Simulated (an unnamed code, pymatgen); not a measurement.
## Indexing a powder pattern

Radiation: Co Kα1 X-rays, λ = 1.78896 Å. One phase. Its formula is MoS.

The pattern is calculated, not measured: kinematic powder X-ray diffraction, neutral independent atoms without anomalous dispersion, Lorentz-polarisation factor of an unpolarised beam without monochromator (pymatgen; isotropic B of 0.38 Å² (Mo) and 0.65 Å² (S)). Listed are all lines between 0° and 150°.

```
 2θ (°)   d (Å)      I
 36.432  2.8614   50.4
 42.318  2.4781  100.0
 61.391  1.7522   62.2
 73.537  1.4943   20.1
 77.394  1.4307   20.7
 92.427  1.2390   10.5
103.755  1.1370   10.7
107.633  1.1082   37.1
124.299  1.0117   41.1
139.372  0.9538   20.6
```

Find the lattice, the cell and the symmetry.

Take 1/d² = (2 sin θ/λ)² for each line. The values are whole multiples N of one number, 0.040712 Å⁻², so the metric is cubic with N = h² + k² + l².

```
 2θ (°)  1/d² (Å⁻²)   N       hkl  a = d√N (Å)
 36.432     0.12213   3       111       4.9561
 42.318     0.16284   4       200       4.9562
 61.391     0.32569   8       220       4.9561
 73.537     0.44782  11       311       4.9561
 77.394     0.48854  12       222       4.9561
 92.427     0.65139  16       400       4.9561
103.755     0.77352  19       331       4.9561
107.633     0.81423  20       420       4.9561
124.299     0.97708  24       422       4.9561
139.372     1.09922  27  511, 333       4.9561
```

Cell: a = 4.9561 Å; volume 121.7 Å³.

All indices obey h, k, l all odd or all even, so the lattice is face-centred (F). The space group sets no further condition on zones or rows. Absences alone leave F23, Fm-3, F432, F-43m and Fm-3m; intensities must choose among them.

In the model, 4 formula units of MoS fill the cell, 15.2 Å³ a site, density 6.98 g/cm³.

Structure used (MoS, Fm-3m (no. 225)):

| site | atom | x | y | z |
| --- | --- | --- | --- | --- |
| 4b | Mo | 1/2 | 0 | 0 |
| 4a | S | 0 | 0 | 0 |

A made-up structure: cell and coordinates come from a PBE relaxation of a made-up starting structure.

Run times and hardware (MoS), all on 4 threads of Arm Neoverse V1, shared host:

| program | run | level | atoms | k-mesh | cutoff | wall time |
| --- | --- | --- | --- | --- | --- | --- |
| pymatgen | X-ray powder pattern | – | – | – | – | 1.9 s |
| unnamed code | cell relaxation | PBE | 2 | 8×8×8 | 420 eV | 2.4 s |

[Logs are printed without paths, hosts, clocks, repeated set-up lines and the standing remarks that a program may print on its own settings, such as how far it seeks lower states.]

[A formula made up here can match a known compound.]
